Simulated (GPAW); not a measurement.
# Screening of a field by a 7-layer slab of Be(0001), part 2 of 3

Wanted: the out-of-plane polarisability of a 7-layer slab of Be(0001).

GPAW 26.7.0; GPAW, PAW setups; slab in vacuum, relaxation (the session's first sound run).

So far, dipole along the normal (e·Å): step 2 (relaxation) 5.0e-4; step 3 (plane waves, PBE) 4.7e-4; step 4 (field on) -0.0684.

## Step 5: In a field

run.py reads:

```python
import json
import numpy as np
from ase import Atoms
from gpaw import GPAW, PW
from gpaw.external import ConstantElectricField

slab = Atoms(
    ['Be', 'Be', 'Be', 'Be', 'Be', 'Be', 'Be'],
    positions=[
        [0.00000, 0.00000, 7.00000],
        [2.29000, 1.32213, 8.79421],
        [0.00000, 0.00000, 10.58843],
        [2.29000, 1.32213, 12.37628],
        [0.00000, -0.00000, 14.16434],
        [2.29000, 1.32213, 15.96702],
        [-0.00000, -0.00000, 17.80027]],
    cell=[[2.29, 0.0, 0.0], [1.145, 1.9832, 0.0], [0.0, 0.0, 24.76529]],
    pbc=[True, True, False])

slab.calc = GPAW(mode=PW(400), xc='PBE', kpts={'size': (16, 16, 1), 'gamma': True},
                 occupations={'name': 'fermi-dirac', 'width': 0.1}, nbands='300%',
                 convergence={'density': 1e-05}, maxiter=200,
                 poissonsolver={'dipolelayer': 'xy'},
                 external=ConstantElectricField(-0.1, [0, 0, 1]),
                 symmetry={'tolerance': 1e-3}, txt='slab.txt')
result = {}
energy = slab.get_potential_energy()
fermi = slab.calc.get_fermi_level()
v = slab.calc.get_electrostatic_potential().mean((0, 1)) - fermi
n = slab.calc.get_pseudo_density().mean((0, 1))
L = slab.cell[2, 2]
z = np.arange(len(v)) * L / len(v)
low, high = slab.positions[:, 2].min(), slab.positions[:, 2].max()
below, above = np.interp([low - 4.8, high + 4.8], z, v)
slopes = [np.interp(x, z, np.gradient(v, z)) for x in (low - 4.8, high + 4.8)]
eps = np.array([[slab.calc.get_eigenvalues(k, s) for k in range(len(slab.calc.get_ibz_k_points()))]
                for s in range(slab.calc.get_number_of_spins())]) - fermi
top, bottom = eps[eps < 0].max(), eps[eps > 0].min()
dipole = slab.get_dipole_moment()[2]
print(f'energy {energy:.4f} eV, Fermi level {fermi:.4f} eV, dipole {dipole:.5f} e A')
print(f'potential 4.8 A off the faces, from the Fermi level: lower {below:.4f} eV, upper {above:.4f} eV')
print(f'slope of the potential there: lower {slopes[0]:.5f}, upper {slopes[1]:.5f} eV/A')
print(f'nearest levels on the mesh: {top:.4f} and {bottom:.4f} eV')
print('magnetic moment', round(slab.get_magnetic_moment(), 3))
result.update(energy=energy, fermi=fermi, dipole=dipole, below=below, above=above, slopes=slopes, edges=[top, bottom],
              z=z.tolist(), v=v.tolist(), n=n.tolist(), positions=slab.positions.tolist(),
              forces=slab.get_forces(apply_constraint=False).tolist(), moments=slab.get_magnetic_moments().tolist())
json.dump(result, open('result.json', 'w'))
```

On the command line:

```
OMP_NUM_THREADS=1 OPENBLAS_NUM_THREADS=1 python run.py
```

Log:

```text
energy -24.8536 eV, Fermi level 0.9101 eV, dipole -0.03408 e A
potential 4.8 A off the faces, from the Fermi level: lower 4.5831 eV, upper 5.9419 eV
slope of the potential there: lower -0.00046, upper -0.00001 eV/A
nearest levels on the mesh: -0.0140 and 0.0052 eV
magnetic moment 0.0
```

Run time: 61 s. Hardware: 1 thread of Intel Xeon Platinum 8375C at 2.90GHz (Ice Lake), shared host; peak memory 0.31 GiB.

Numbers from this step:

| Quantity | Value |
| --- | --- |
| dipole along the normal | -0.03408 e·Å |
| levels nearest the Fermi level on the mesh | -0.01398, 0.005245 eV from the Fermi level |
| potential below the slab, the applied field's own ramp left out | 4.583 eV from the Fermi level |
| potential above the slab, the applied field's own ramp left out | 5.942 eV from the Fermi level |

The electrostatic potential energy of an electron (without an applied field's), less the Fermi level, planar mean oscillates, so the rows of the table below give means over windows of 1.75 Å about each position, cut where the curve ends. Its maxima inside the range that stand out by 2 % of the span (Å: eV): 7.9: -1.72, 9.7: -1.75, 11.5: -1.76, 13.3: -1.59, 15.1: -1.16, 16.9: -0.521, 23.4: 5.94. Its minima: 7.0: -14.0, 8.8: -14.2, 10.6: -14.2, 12.4: -14.2, 14.1: -13.9, 16.0: -13.5, 17.7: -12.8.

The electrostatic potential energy of an electron (without an applied field's), less the Fermi level, planar mean by z; means over each step:

z (Å), electrostatic potential energy of an electron (without an applied field's), less the Fermi level, planar mean (eV) and a bar from the least value:
```
     0.88        4.7 ###########################
     2.62        4.6 ###########################
     4.38        4.5 ###########################
     6.12       -1.8 ############
     7.88       -6.8 
     9.62       -7.0 
    11.38       -7.0 
    13.12       -6.8 
    14.88       -6.5 #
    16.62       -5.8 ###
    18.38       -3.4 ########
    20.12        5.7 ##############################
    21.88        5.9 ##############################
    23.62        5.9 ##############################
```

Force by atom:

```
atom  x (eV/Å)  y (eV/Å)  z (eV/Å)   size
 Be1     0.000     0.000    -0.149  0.149
 Be2     0.000     0.000     0.104  0.104
 Be3     0.000     0.000     0.001  0.001
 Be4     0.000     0.000     0.004  0.004
 Be5     0.000     0.000     0.026  0.026
 Be6     0.000     0.000    -0.003  0.003
 Be7     0.000     0.000     0.017  0.017
```

The dipole is now -0.0341 e Å, against 4.7e-4 in the run without a field.

## Step 6: In a field

Edit run.py of step 5 so:

```diff
@@ -23,3 +23,3 @@
                  poissonsolver={'dipolelayer': 'xy'},
-                 external=ConstantElectricField(-0.1, [0, 0, 1]),
+                 external=ConstantElectricField(-0.05, [0, 0, 1]),
                  symmetry={'tolerance': 1e-3}, txt='slab.txt')
```

Log:

```text
energy -24.8524 eV, Fermi level 0.9107 eV, dipole -0.01691 e A
potential 4.8 A off the faces, from the Fermi level: lower 4.9241 eV, upper 5.5982 eV
slope of the potential there: lower -0.00041, upper 0.00016 eV/A
nearest levels on the mesh: -0.0139 and 0.0055 eV
magnetic moment 0.0
```

Run time: 68 s. Hardware: 1 thread; peak memory 0.31 GiB.

Electrostatic potential energy of an electron (without an applied field's), less the Fermi level, planar mean against z:

```
z (Å)  electrostatic potential energy of an electron (without an applied field's), less the Fermi level, planar mean (eV)
  0.0                                                                                                                5.26
  0.5                                                                                                                4.92
  1.0                                                                                                                4.92
  1.5                                                                                                                4.92
  2.0                                                                                                                4.92
  2.5                                                                                                                4.92
  3.0                                                                                                                4.92
  3.5                                                                                                                4.92
  4.0                                                                                                                4.91
  4.5                                                                                                                4.87
  5.0                                                                                                                4.71
  5.5                                                                                                                4.09
  6.0                                                                                                                1.93
  6.5                                                                                                               -4.48
  7.0                                                                                                               -13.7
  7.5                                                                                                               -4.92
  8.0                                                                                                               -1.75
  8.5                                                                                                               -9.45
  9.0                                                                                                               -11.5
  9.5                                                                                                               -2.43
 10.0                                                                                                               -3.81
 10.5                                                                                                               -13.6
 11.0                                                                                                               -7.01
 11.5                                                                                                               -1.76
 12.0                                                                                                               -7.74
 12.5                                                                                                               -13.1
 13.0                                                                                                               -3.29
 13.5                                                                                                               -2.81
 14.0                                                                                                               -12.3
 14.5                                                                                                               -8.46
 15.0                                                                                                               -1.45
 15.5                                                                                                               -5.46
 16.0                                                                                                               -13.6
 16.5                                                                                                               -4.03
 17.0                                                                                                               -1.03
 17.5                                                                                                               -8.56
 18.0                                                                                                               -10.7
 18.5                                                                                                              -0.546
 19.0                                                                                                                3.76
 19.5                                                                                                                5.10
 20.0                                                                                                                5.47
 20.5                                                                                                                5.57
 21.0                                                                                                                5.59
 21.5                                                                                                                5.60
 22.0                                                                                                                5.60
 22.5                                                                                                                5.60
 23.0                                                                                                                5.60
 23.5                                                                                                                5.60
 24.0                                                                                                                5.60
 24.5                                                                                                                5.50
```

## Step 7: In a field

Edit run.py of step 6 so:

```diff
@@ -23,3 +23,3 @@
                  poissonsolver={'dipolelayer': 'xy'},
-                 external=ConstantElectricField(-0.05, [0, 0, 1]),
+                 external=ConstantElectricField(0.05, [0, 0, 1]),
                  symmetry={'tolerance': 1e-3}, txt='slab.txt')
```

Log:

```text
energy -24.8524 eV, Fermi level 0.9112 eV, dipole 0.01741 e A
potential 4.8 A off the faces, from the Fermi level: lower 5.6066 eV, upper 4.9126 eV
slope of the potential there: lower -0.00032, upper 0.00051 eV/A
nearest levels on the mesh: -0.0139 and 0.0063 eV
magnetic moment 0.0
```

It took 70 s on 1 thread; peak memory 0.32 GiB.

Electrostatic potential energy of an electron (without an applied field's), less the Fermi level, planar mean against z:

```
z (Å)  electrostatic potential energy of an electron (without an applied field's), less the Fermi level, planar mean (eV)
  0.0                                                                                                                5.26
  0.5                                                                                                                5.61
  1.0                                                                                                                5.61
  1.5                                                                                                                5.61
  2.0                                                                                                                5.61
  2.5                                                                                                                5.61
  3.0                                                                                                                5.61
  3.5                                                                                                                5.60
  4.0                                                                                                                5.59
  4.5                                                                                                                5.55
  5.0                                                                                                                5.38
  5.5                                                                                                                4.75
  6.0                                                                                                                2.57
  6.5                                                                                                               -3.89
  7.0                                                                                                               -13.1
  7.5                                                                                                               -4.44
  8.0                                                                                                               -1.31
  8.5                                                                                                               -9.06
  9.0                                                                                                               -11.2
  9.5                                                                                                               -2.15
 10.0                                                                                                               -3.57
 10.5                                                                                                               -13.4
 11.0                                                                                                               -6.87
 11.5                                                                                                               -1.67
 12.0                                                                                                               -7.71
 12.5                                                                                                               -13.2
 13.0                                                                                                               -3.35
 13.5                                                                                                               -2.93
 14.0                                                                                                               -12.5
 14.5                                                                                                               -8.67
 15.0                                                                                                               -1.72
 15.5                                                                                                               -5.77
 16.0                                                                                                               -14.0
 16.5                                                                                                               -4.44
 17.0                                                                                                               -1.49
 17.5                                                                                                               -9.07
 18.0                                                                                                               -11.2
 18.5                                                                                                               -1.16
 19.0                                                                                                                3.12
 19.5                                                                                                                4.43
 20.0                                                                                                                4.79
 20.5                                                                                                                4.88
 21.0                                                                                                                4.91
 21.5                                                                                                                4.91
 22.0                                                                                                                4.91
 22.5                                                                                                                4.91
 23.0                                                                                                                4.91
 23.5                                                                                                                4.91
 24.0                                                                                                                4.91
 24.5                                                                                                                5.01
```

## Step 8: In a field

Edit run.py of step 7 so:

```diff
@@ -23,3 +23,3 @@
                  poissonsolver={'dipolelayer': 'xy'},
-                 external=ConstantElectricField(0.05, [0, 0, 1]),
+                 external=ConstantElectricField(0.1, [0, 0, 1]),
                  symmetry={'tolerance': 1e-3}, txt='slab.txt')
```

Log:

```text
energy -24.8537 eV, Fermi level 0.9113 eV, dipole 0.03458 e A
potential 4.8 A off the faces, from the Fermi level: lower 5.9486 eV, upper 4.5702 eV
slope of the potential there: lower -0.00027, upper 0.00069 eV/A
nearest levels on the mesh: -0.0139 and 0.0066 eV
magnetic moment 0.0
```

Run time: 64 s. Hardware: 1 thread; peak memory 0.31 GiB.

The dipole is now 0.0346 e Å, against 4.7e-4 in the run without a field.

## Step 9: Field on

Edit run.py of step 8 so:

```diff
@@ -23,3 +23,3 @@
                  poissonsolver={'dipolelayer': 'xy'},
-                 external=ConstantElectricField(0.1, [0, 0, 1]),
+                 external=ConstantElectricField(0.2, [0, 0, 1]),
                  symmetry={'tolerance': 1e-3}, txt='slab.txt')
```

Log:

```text
energy -24.8589 eV, Fermi level 0.9110 eV, dipole 0.06889 e A
potential 4.8 A off the faces, from the Fermi level: lower 6.6332 eV, upper 3.8870 eV
slope of the potential there: lower -0.00019, upper 0.00105 eV/A
nearest levels on the mesh: -0.0138 and 0.0075 eV
magnetic moment 0.0
```

The job ended after 71 s (1 thread; peak memory 0.31 GiB).

The dipole is now 0.0689 e Å, against 4.7e-4 in the run without a field.

[end of part 2 of 3]

[Logs are printed without paths, hosts, clocks, repeated set-up lines and the standing remarks that a program may print on its own settings, such as how far it seeks lower states.]

[Hosts, paths, dates, database ids (printed as entryN), source tags and the programs' standing remarks are cut or masked in the printed files.]
